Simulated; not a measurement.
## Structural relaxation of random alloy of the zinc-blende GaAs-GaSb line, x = 0.25 (64 atoms)

Aim: bring random alloy of the zinc-blende GaAs-GaSb line, x = 0.25 (64 atoms) to a nearby minimum of the energy and see what moves.

Main program and level: unnamed code; Kohn-Sham DFT, PBE, PAW (set soft_2), plane waves.

**1. The starting structure**

The cell holds 64 atoms: 32 Ga, 24 As and 8 Sb. Its edges and angles: a = 11.730 Å, b = 11.730 Å, c = 11.730 Å, α = 90.0°, β = 90.0°, γ = 90.0°. It derives from GaAs (zinc-blende GaAs-GaSb) and GaSb, repeated 2×2×2. Zinc-blende GaAs-GaSb: 64 atoms, 8 of 32 As sites given to Sb at random, cell and internal coordinates interpolated linearly between the end members (Vegard's rule); not relaxed, displaced by a Gaussian of 0.02 Å. Lattice constants are starting values near those of PBE.

What the set-up can't give: The host structure and its lattice constant were typed by rule, without a check against the phase diagram. Only the Γ point is sampled in the main run, in a cell whose shortest periodic width is 12 Å. The levels lack spin–orbit coupling, which is large for the heavy elements here.

**2. Single point at the start**

The forces at the start show how far the geometry lies from a minimum of this functional.

Contents of input.yaml:

```yaml
crystal:
  lattice:
    - [11.73, 0.0, 0.0]
    - [0.0, 11.73, 0.0]
    - [0.0, 0.0, 11.73]
  atoms:
    - { symbol: Ga, position: [0.00277, 0.99896, 0.9991] }
    - { symbol: As, position: [0.12317, 0.12648, 0.12108] }
    - { symbol: Ga, position: [0.00297, 0.2487, 0.25054] }
    - { symbol: As, position: [0.12457, 0.37749, 0.37149] }
    - { symbol: Ga, position: [0.24945, 0.99935, 0.25193] }
    - { symbol: As, position: [0.37312, 0.12471, 0.3735] }
    - { symbol: Ga, position: [0.25007, 0.25099, 0.99812] }
    - { symbol: As, position: [0.37695, 0.37654, 0.12586] }
    - { symbol: Ga, position: [0.00154, 0.99883, 0.49979] }
    - { symbol: Sb, position: [0.1234, 0.12454, 0.6259] }
    - { symbol: Ga, position: [0.99882, 0.24932, 0.74883] }
    - { symbol: As, position: [0.12356, 0.37386, 0.87498] }
    - { symbol: Ga, position: [0.24809, 0.0004, 0.75283] }
    - { symbol: As, position: [0.37627, 0.12467, 0.87349] }
    - { symbol: Ga, position: [0.24873, 0.25289, 0.50009] }
    - { symbol: As, position: [0.37391, 0.37533, 0.62858] }
    - { symbol: Ga, position: [0.0002, 0.50105, 0.00051] }
    - { symbol: As, position: [0.1244, 0.62305, 0.1244] }
    - { symbol: Ga, position: [0.99964, 0.751, 0.25143] }
    - { symbol: Sb, position: [0.12659, 0.87549, 0.37651] }
    - { symbol: Ga, position: [0.24871, 0.50214, 0.25087] }
    - { symbol: As, position: [0.37449, 0.62583, 0.37487] }
    - { symbol: Ga, position: [0.25193, 0.75259, 0.00373] }
    - { symbol: As, position: [0.37262, 0.87254, 0.12414] }
    - { symbol: Ga, position: [0.00027, 0.50149, 0.50054] }
    - { symbol: Sb, position: [0.12155, 0.62448, 0.62641] }
    - { symbol: Ga, position: [0.00039, 0.7513, 0.74962] }
    - { symbol: Sb, position: [0.12466, 0.87532, 0.8757] }
    - { symbol: Ga, position: [0.25034, 0.5002, 0.74886] }
    - { symbol: As, position: [0.37564, 0.62521, 0.87693] }
    - { symbol: Ga, position: [0.25204, 0.75032, 0.49936] }
    - { symbol: Sb, position: [0.37391, 0.87572, 0.62513] }
    - { symbol: Ga, position: [0.49941, 7.0e-05, 0.99894] }
    - { symbol: As, position: [0.62619, 0.12424, 0.12709] }
    - { symbol: Ga, position: [0.50069, 0.25101, 0.24813] }
    - { symbol: As, position: [0.62529, 0.37626, 0.37337] }
    - { symbol: Ga, position: [0.74955, 6.0e-05, 0.24766] }
    - { symbol: As, position: [0.87554, 0.12644, 0.37353] }
    - { symbol: Ga, position: [0.7506, 0.24776, 0.99993] }
    - { symbol: As, position: [0.87225, 0.37691, 0.1257] }
    - { symbol: Ga, position: [0.49996, 0.99868, 0.50217] }
    - { symbol: As, position: [0.62835, 0.12183, 0.62711] }
    - { symbol: Ga, position: [0.50278, 0.25058, 0.74796] }
    - { symbol: As, position: [0.62647, 0.37469, 0.87397] }
    - { symbol: Ga, position: [0.7479, 0.00094, 0.75135] }
    - { symbol: As, position: [0.87394, 0.12589, 0.87305] }
    - { symbol: Ga, position: [0.75137, 0.25008, 0.49968] }
    - { symbol: As, position: [0.87483, 0.37648, 0.62628] }
    - { symbol: Ga, position: [0.5009, 0.50023, 0.00013] }
    - { symbol: As, position: [0.62605, 0.6254, 0.12616] }
    - { symbol: Ga, position: [0.49947, 0.74585, 0.25177] }
    - { symbol: As, position: [0.62873, 0.87575, 0.37483] }
    - { symbol: Ga, position: [0.74977, 0.4998, 0.25003] }
    - { symbol: Sb, position: [0.87309, 0.62412, 0.3733] }
    - { symbol: Ga, position: [0.75042, 0.74949, 0.00084] }
    - { symbol: As, position: [0.8747, 0.87668, 0.12536] }
    - { symbol: Ga, position: [0.50374, 0.49677, 0.4989] }
    - { symbol: Sb, position: [0.62654, 0.62931, 0.62458] }
    - { symbol: Ga, position: [0.50007, 0.74961, 0.75227] }
    - { symbol: Sb, position: [0.62451, 0.87616, 0.87445] }
    - { symbol: Ga, position: [0.74783, 0.50053, 0.75086] }
    - { symbol: As, position: [0.8772, 0.62481, 0.87395] }
    - { symbol: Ga, position: [0.75096, 0.75041, 0.50048] }
    - { symbol: As, position: [0.87488, 0.87698, 0.62563] }
kpoints:
  mp_grid: { grid: [1, 1, 1] }
hamiltonian:
  xc: pbe
scf:
  occupations: { method: fermi_dirac, width: 0.025 }
output:
  forces: true
```

Launch:

```console
$ dft run input.yaml --threads 4 --pin off --max-ram 8192MiB --backend cpu --events-out ev --progress --plain --runs-dir out
```

Numbers of over 12 decimals in the logs are rounded to 6 here.

The program printed:

```text
Engine: dft, aarch64-unknown-linux-gnu
Pseudopotentials: kind: paw
Pseudopotential: Ga, paw, valence charge 13, recommended cutoff 420 eV (normal), Ga.paw
Pseudopotential: As, paw, valence charge 15, recommended cutoff 420 eV (normal), As.paw
Pseudopotential: Sb, paw, valence charge 15, recommended cutoff 420 eV (normal), Sb.paw
Functional definition: PBE
  parameter kappa = 0.804
  parameter beta = 0.066725
  exchange = pbe_x(kappa = kappa, mu = beta*pi^2/3)
  correlation = pbe_c(beta = beta)
Crystal: 64 atoms, lattice volume = 1613.965 Å³
Basis set: ecut = 420 eV, 31463 PW (Γ), exchange–correlation on 160×160×160 points (8 copies of the dense FFT grid, shifted against one another)
Bands: 512, of which v1, the nominal top of the filled ones, is band 448 counted from 1 (447 counted from 0)
Symmetry: 1 space group operations
Space group: P1 (ITA 1), of the structure as read, at distance tolerance 1.2e-4 Å
k-points: 1
Non-local potential: Ga, projectors of the file, l = 0: 2, l = 1: 2, l = 2: 3, l = 3: 1
Non-local potential: As, projectors of the file, l = 0: 2, l = 1: 2, l = 2: 3, l = 3: 1
Non-local potential: Sb, projectors of the file, l = 0: 2, l = 1: 2, l = 2: 2, l = 3: 2
PAW form: soft (Blöchl's): semilocal exchange-correlation on the pseudo side does not see the compensation charge
PAW one-centre angular grid: Ga, 590 points (default); XC on 64 Gauss nodes
PAW one-centre angular grid: As, 590 points (default); XC on 64 Gauss nodes
PAW one-centre angular grid: Sb, 590 points (default); XC on 64 Gauss nodes
Initial density: superposition of atomic densities (neutral atoms: chi_scale 0, normalization atom), corrected by the library's trained network
Initial wavefunctions: pseudopotential atomic-orbital guess
Functional: x = pbe(κ = 0.804, μ = 0.219515), c = pbe(β = 0.066725)
SCF iter   1: F=—  HF=-289489.617843 eV  |F-HF|=—  |Δ(HF+E_count)|=         —  Δρ=1.26e-3  dr2=4.02e-2  ethr=1.77e-3  ⟨swp⟩=6.0  Hψ=1823  notcnv=0
preconditioner: auto → LDOS  [insulator: Δε(μ)=0.532 eV  Ē_g=13.518 eV  σ=0.025 eV  W_gap=0.53  n_scr=436 (ndim 8)  ℏωp=22.2 eV  f_vac=0.104  D(μ)=54.65/eV (n_scr^D=436)  ε∞_Penn≈3.7  β→1.0]
SCF iter   2: F=—  HF=-289489.581586 eV  |F-HF|=—  |Δ(HF+E_count)|=   3.63e-2  Δρ=1.10e-3  dr2=2.10e-2  ethr=4.49e-6  ⟨swp⟩=2.0  Hψ=1057  notcnv=0  defer=53
SCF iter   3: F=—  HF=-289489.573410 eV  |F-HF|=—  |Δ(HF+E_count)|=   8.18e-3  Δρ=3.02e-4  dr2=6.98e-3  ethr=2.34e-6  ⟨swp⟩=2.0  Hψ=913  notcnv=0  defer=53
SCF iter   4: F=—  HF=-289489.572399 eV  |F-HF|=—  |Δ(HF+E_count)|=   1.01e-3  Δρ=1.86e-4  dr2=3.20e-3  ethr=7.79e-7  ⟨swp⟩=2.0  Hψ=747  notcnv=0  defer=53
SCF iter   5: F=—  HF=-289489.571924 eV  |F-HF|=—  |Δ(HF+E_count)|=   4.75e-4  Δρ=1.24e-4  dr2=1.08e-3  ethr=3.57e-7  ⟨swp⟩=2.0  Hψ=748  notcnv=0  defer=53
SCF iter   6: F=—  HF=-289489.571747 eV  |F-HF|=—  |Δ(HF+E_count)|=   1.76e-4  Δρ=5.64e-5  dr2=2.33e-4  ethr=1.21e-7  ⟨swp⟩=2.0  Hψ=748  notcnv=0  defer=53
SCF iter   7: F=—  HF=-289489.571701 eV  |F-HF|=—  |Δ(HF+E_count)|=   4.63e-5  Δρ=3.02e-5  dr2=5.14e-5  ethr=2.60e-8  ⟨swp⟩=2.0  Hψ=748  notcnv=0  defer=53
SCF iter   8: F=—  HF=-289489.571481 eV  |F-HF|=—  |Δ(HF+E_count)|=   2.20e-4  Δρ=1.58e-5  dr2=1.28e-5  ethr=5.74e-9  ⟨swp⟩=2.0  Hψ=748  notcnv=0  defer=53
SCF iter   9: F=—  HF=-289489.571479 eV  |F-HF|=—  |Δ(HF+E_count)|=   1.60e-6  Δρ=9.99e-6  dr2=5.16e-6  ethr=1.43e-9  ⟨swp⟩=2.0  Hψ=748  notcnv=0  defer=53
SCF iter  10: F=—  HF=-289489.571478 eV  |F-HF|=—  |Δ(HF+E_count)|=   9.81e-7  Δρ=4.38e-6  dr2=1.44e-6  ethr=5.76e-10  ⟨swp⟩=2.0  Hψ=748  notcnv=0  defer=53
SCF iter  11: F=—  HF=-289489.571478 eV  |F-HF|=—  |Δ(HF+E_count)|=   9.65e-8  Δρ=2.98e-6  dr2=6.18e-7  ethr=1.61e-10  ⟨swp⟩=2.0  Hψ=748  notcnv=0  defer=53
SCF iter  12: F=—  HF=-289489.571478 eV  |F-HF|=—  |Δ(HF+E_count)|=   9.55e-8  Δρ=1.58e-6  dr2=1.35e-7  ethr=6.90e-11  ⟨swp⟩=2.0  Hψ=748  notcnv=0  defer=53
SCF iter  13: F=-289489.571478 eV  HF=-289489.571478 eV  |F-HF|=1.49e-8  |Δ(HF+E_count)|=   2.83e-8  Δρ=7.11e-7  dr2=2.12e-8  ethr=1.12e-11  ⟨swp⟩=4.0  Hψ=1503  notcnv=0
SCF 1 converged in 13 iterations: F = -289489.571478 eV  dr2 = 2.12e-8
  greatest PAW one-centre occupation: 0.999 electrons in one spin orbital (limit 2), on the As atom at site 15 (counted from 0), in its partial waves of l = 2
SCF converged after 13 iterations
Free energy (F): -289489.571478 eV
Harris-Foulkes:  -289489.571478 eV  (|F-HF|=1.49e-8)
Internal energy: -289489.463634 eV  (E = F + TS)
E sigma→0 (E₀):  -289489.517556 eV
Entropy (-TS):   -0.107844 eV (-1.685 meV/atom)
Fermi energy:    7.514775 eV
--- Per-component energies (eV) ---
  E_band       = -10022.682904
  E_kinetic    = 7832.656208
  E_local      = -127790.134133  (includes V_loc(G=0)·N_el)
  E_nonlocal   = 404.306175
  E_hartree    = 62811.317935
  E_xc         = -5206.186649
  E_vxc        = -4510.108800  (∫ρ·V_xc dr)
  E_paw        = -144309.905931  (= ΣΔE_a)
  E_vpaw       = -11582.050646  (= ΣTr[D̂ρ^β])
  E_aug_tail   = -0.003024  (compensation charges beyond the density's cutoff)
  E_ewald      = -83231.514216
  E_smearing   = -0.107844  (= −TS)
  E_closure    = -0.000000  (closes the sum)
  Σ components = -289489.571478   (vs F -289489.571478, Δ=0.00e0)
--- Forces (eV/Å), atoms counted from 1 ---
  atom   1  Ga    -1.10882167     0.91766300     0.79781494
  atom   2  As     0.27581904    -0.08459536     0.28887739
  atom   3  Ga    -0.28956100     0.15278083    -0.19513423
  atom   4  As     0.03200096    -0.09695286     0.33970295
  atom   5  Ga     0.69806175     0.82678613    -1.10798787
  atom   6  As     0.26779435     0.21748333     0.13959064
  atom   7  Ga     0.16040286    -0.04405812     0.07773440
  atom   8  As    -0.25969391     0.00152838    -0.13652935
  atom   9  Ga    -1.64204157     0.15895935     0.05159695
  atom  10  Sb     0.22346336     0.19572604    -0.17603565
  atom  11  Ga    -0.71431795     0.80454506     0.80415039
  atom  12  As     0.05716948     0.18358869    -0.06101829
  atom  13  Ga     0.90805882     0.71281956     0.44843667
  atom  14  As    -0.04925876     0.21197422     0.07592263
[...]
atom  63  Ga     0.27162618     1.57102166    -0.13876755
  atom  64  As    -0.06957121    -0.01479213    -0.04625584
  max |Σ_I F_I| component: 2.16e-5 eV/Å
```

Elapsed: 33 s, on 4 threads of Arm Neoverse V1, shared host; peak memory 2.4 GiB; 2.2 min of CPU time.

The column dr2 measures how far the density is from self-consistency, as an energy; F and HF (Harris–Foulkes) agree once it is small.

Read from the output:

```yaml
free_energy: -289489.5715 eV
free_energy_per_atom: -4523.2746 eV/atom
scf_cycles: 13
r_m_s_force_component: 0.4808 eV/Å
longest_force: 1.651 eV/Å
fermi_energy: 7.515 eV
```

The r.m.s. force component of 0.48 eV/Å sets the starting point.

Length of the force by element:

```csv
element,coordination,atoms,mean length of the force (eV/Å),spread,least,most
As,all,24,0.313,0.150,0.0848,0.684
Ga,all,32,0.970,0.553,0.0829,1.65
Sb,all,8,0.425,0.124,0.277,0.657
```

**3. Cell and atoms relaxed**

Cell and atoms are freed together, to release stress as well as forces.

Changes to input.yaml since step 2:

```diff
@@ -15 +15,5 @@
   forces: true
+relax:
+  f_tol: 0.04
+  max_steps: 150
+  cell: {}
```

The program printed:

```text
[...]
Crystal: 64 atoms, lattice volume = 1613.965 Å³
Basis set: ecut = 420 eV, 31463 PW (Γ), exchange–correlation on 160×160×160 points (8 copies of the dense FFT grid, shifted against one another)
Bands: 538, of which v1, the nominal top of the filled ones, is band 448 counted from 1 (447 counted from 0)
Symmetry: 1 space group operations
[...]
k-points: 1
[...]
SCF iter   1: F=—  HF=-289489.616749 eV  |F-HF|=—  |Δ(HF+E_count)|=         —  Δρ=1.26e-3  dr2=4.02e-2  ethr=1.77e-3  ⟨swp⟩=6.0  Hψ=1950  notcnv=0
[...]
SCF iter  13: F=-289489.571478 eV  HF=-289489.571478 eV  |F-HF|=1.47e-8  |Δ(HF+E_count)|=   2.85e-8  Δρ=7.09e-7  dr2=2.10e-8  ethr=1.12e-11  ⟨swp⟩=4.0  Hψ=1529  notcnv=0
SCF 1 converged in 13 iterations: F = -289489.571478 eV  dr2 = 2.10e-8
[...]
relax step   1: F+E_penalty+E_count = -289489.57147794 eV  Δ(F+E_penalty+E_count) = +0.000e0 eV  max|allowed force component| = 1.642e0 eV/Å  Δτ_max = 0.0000 Å  P = +1.578 GPa  Ω = 1613.965 Å³  (13 SCF iters, dr2 threshold 1.00e-7 eV, accepted)
[... from here on, the SCF cycles and remarks between the steps are left out ...]
relax step   2: F+E_penalty+E_count = -289492.08885154 eV  Δ(F+E_penalty+E_count) = -2.517e0 eV  max|allowed force component| = 2.338e-1 eV/Å  Δτ_max = 0.1949 Å  P = -0.165 GPa  Ω = 1654.989 Å³  energy of the carried Pulay correction = -8.364e-3 eV  (11 SCF iters, dr2 threshold 6.40e-6 eV, accepted)
relax step   3: F+E_penalty+E_count = -289491.82896738 eV  Δ(F+E_penalty+E_count) = +2.599e-1 eV  max|allowed force component| = 4.472e-1 eV/Å  Δτ_max = 0.1354 Å  P = +0.200 GPa  Ω = 1641.454 Å³  energy of the carried Pulay correction = -5.627e-3 eV  (8 SCF iters, dr2 threshold 3.42e-6 eV, rejected (line search))
relax step   4: F+E_penalty+E_count = -289492.16008166 eV  Δ(F+E_penalty+E_count) = -7.123e-2 eV  max|allowed force component| = 8.391e-2 eV/Å  Δτ_max = 0.0365 Å  P = +0.017 GPa  Ω = 1649.462 Å³  energy of the carried Pulay correction = -7.249e-3 eV  (12 SCF iters, accepted)
relax step   5: F+E_penalty+E_count = -289492.17335507 eV  Δ(F+E_penalty+E_count) = -1.327e-2 eV  max|allowed force component| = 6.206e-2 eV/Å  Δτ_max = 0.0231 Å  P = +0.048 GPa  Ω = 1647.862 Å³  energy of the carried Pulay correction = -6.926e-3 eV  (7 SCF iters, dr2 threshold 4.40e-7 eV, accepted)
relax step   6: F+E_penalty+E_count = -289492.11935641 eV  Δ(F+E_penalty+E_count) = +5.400e-2 eV  max|allowed force component| = 2.522e-1 eV/Å  Δτ_max = 0.0859 Å  P = +0.006 GPa  Ω = 1649.830 Å³  energy of the carried Pulay correction = -7.323e-3 eV  (8 SCF iters, dr2 threshold 2.41e-7 eV, rejected (line search))
relax step   7: F+E_penalty+E_count = -289492.17466930 eV  Δ(F+E_penalty+E_count) = -1.314e-3 eV  max|allowed force component| = 4.682e-2 eV/Å  Δτ_max = 0.0180 Å  P = +0.006 GPa  Ω = 1649.278 Å³  energy of the carried Pulay correction = -7.212e-3 eV  (10 SCF iters, accepted)
relax step   8: F+E_penalty+E_count = -289492.17887093 eV  Δ(F+E_penalty+E_count) = -4.202e-3 eV  max|allowed force component| = 7.309e-3 eV/Å  Δτ_max = 0.0087 Å  P = -0.000 GPa  Ω = 1649.350 Å³  energy of the carried Pulay correction = -7.226e-3 eV  (6 SCF iters, dr2 threshold 1.37e-7 eV, accepted)
relax step   9: F+E_penalty+E_count = -289492.18666502 eV  Δ(F+E_penalty+E_count) = -7.794e-3 eV  max|allowed force component| = 7.279e-3 eV/Å  Δτ_max = 0.0000 Å  P = -0.001 GPa  Ω = 1649.350 Å³  stress off target by 1.02e-2 GPa  SCF on the basis re-selected at this cell (its energy is not comparable with the rows above)  (7 SCF iters)
basis re-selected at this cell: Δ(F+E_penalty+E_count) = -7.794e-3 eV, ΔP = -0.000 GPa vs the last step (what re-selecting the basis moved, of the pressure what is left beyond the Pulay correction that the steps carried, after the strain that the cell walked since its last selection, [...]
SCF converged after 7 iterations
Free energy (F): -289492.186665 eV
[...]
Internal energy: -289492.168893 eV  (E = F + TS)
E sigma→0 (E₀):  -289492.177779 eV
Entropy (-TS):   -0.017772 eV (-0.278 meV/atom)
Fermi energy:    7.292482 eV
[...]
--- Forces (eV/Å), atoms counted from 1 ---
  atom   1  Ga    -0.00161225    -0.00033176     0.00192356
  atom   2  As     0.00097195     0.00100289    -0.00042537
  atom   3  Ga    -0.00224386    -0.00233294    -0.00035514
  atom   4  As     0.00398369     0.00154260     0.00188863
  atom   5  Ga    -0.00219862    -0.00315795     0.00187965
  atom   6  As     0.00146856     0.00326669    -0.00159825
  atom   7  Ga    -0.00206479    -0.00169678    -0.00286434
  atom   8  As     0.00334997     0.00129148     0.00066805
  atom   9  Ga    -0.00141286    -0.00274865     0.00239769
  atom  10  Sb     0.00153872     0.00135233    -0.00029475
  atom  11  Ga    -0.00342959    -0.00128997    -0.00305234
  atom  12  As     0.00298735     0.00136320     0.00198076
  atom  13  Ga    -0.00544359    -0.00390777    -0.00099033
  atom  14  As     0.00245687     0.00334228     0.00072118
[...]
atom  63  Ga    -0.00134983    -0.00427526     0.00199545
  atom  64  As     0.00201135     0.00531916    -0.00254516
  max |Σ_I F_I| component: 4.71e-7 eV/Å
--- Stress (GPa, compression-positive) ---
       -0.004963      -0.001188      -0.004796
       -0.001188       0.008024       0.004925
       -0.004796       0.004925      -0.004969
  P = ⅓ Tr σ = -0.0006 GPa (-0.006 kbar)
--- Relaxed structure (8 steps of the walk, 6 accepted, 1 SCFs on fresh bases) ---
  F+E_penalty+E_count = -289492.18666502 eV   max|allowed force component| = 7.279e-3 eV/Å   (the final SCF, on the basis selected at the relaxed cell)
  cell:  # Å, volume = 1649.3498 Å³
    - [11.770675, 0.037759, -0.078966]
    - [0.037759, 11.872492, 0.027457]
    - [-0.078966, 0.027457, 11.803093]
  atoms:
    - { symbol: Ga, position: [-0.0057691, 1.008029, 1.007580] }
    - { symbol: As, position: [0.124417, 0.130695, 0.124963] }
    - { symbol: Ga, position: [-0.000101054, 0.249177, 0.249993] }
    - { symbol: As, position: [0.126059, 0.373610, 0.370168] }
[...]
- { symbol: As, position: [0.869986, 0.881437, 0.625421] }
```

Wall time 4.7 min (4 threads); peak memory 2.5 GiB.

The steps of the relaxation:

```csv
step,energy less that of the first step (eV),largest force component (eV/Å),pressure (GPa),volume (Å³)
1,0.0000,1.6420,1.58,1613.96
2,-2.5174,0.2338,-0.16,1654.99
3,-2.2575,0.4472,0.20,1641.45
4,-2.5886,0.0839,0.02,1649.46
5,-2.6019,0.0621,0.05,1647.86
6,-2.5479,0.2522,0.01,1649.83
7,-2.6032,0.0468,0.01,1649.28
8,-2.6074,0.0073,0.00,1649.35
9*,-2.6152,0.0073,0.00,1649.35
```

Relaxation steps marked * repeat the geometry before them on a plane-wave basis chosen anew for their cell, so energy and pressure can jump there. Relaxation steps 3, 6 were tried and not accepted.

```csv
cell as run,before,after,change
a (Å),11.730,11.771,+0.3 %
b (Å),11.730,11.873,+1.2 %
c (Å),11.730,11.803,+0.6 %
α (°),90.00,89.74,-0.3 %
β (°),90.00,90.77,+0.9 %
γ (°),90.00,89.63,-0.4 %
volume (Å³/atom),25.22,25.77,+2.2 %
```

The atoms that moved most (Å, as changes of fractional coordinates times the final cell):

```csv
atom,dx,dy,dz,length
Ga25,-0.005,-0.221,-0.013,0.222
Ga41,0.112,0.122,-0.117,0.202
Ga19,0.025,-0.053,-0.179,0.188
Ga59,-0.062,-0.137,0.105,0.184
Ga1,-0.101,0.108,0.101,0.179
Ga5,0.091,0.108,-0.100,0.173
Ga31,0.066,-0.135,-0.082,0.171
Ga29,0.064,-0.124,0.099,0.171
```

The relaxation changed the energy by -40.9 meV/atom, and atoms moved by 0.11 Å r.m.s., 0.22 Å at most.

[end of part 1 of 3]

[Logs are printed without paths, hosts, clocks, repeated set-up lines and the standing remarks that a program may print on its own settings, such as how far it seeks lower states.]

[Hosts, paths, dates, database ids (printed as entryN), source tags and the programs' standing remarks are cut or masked in the printed files.]
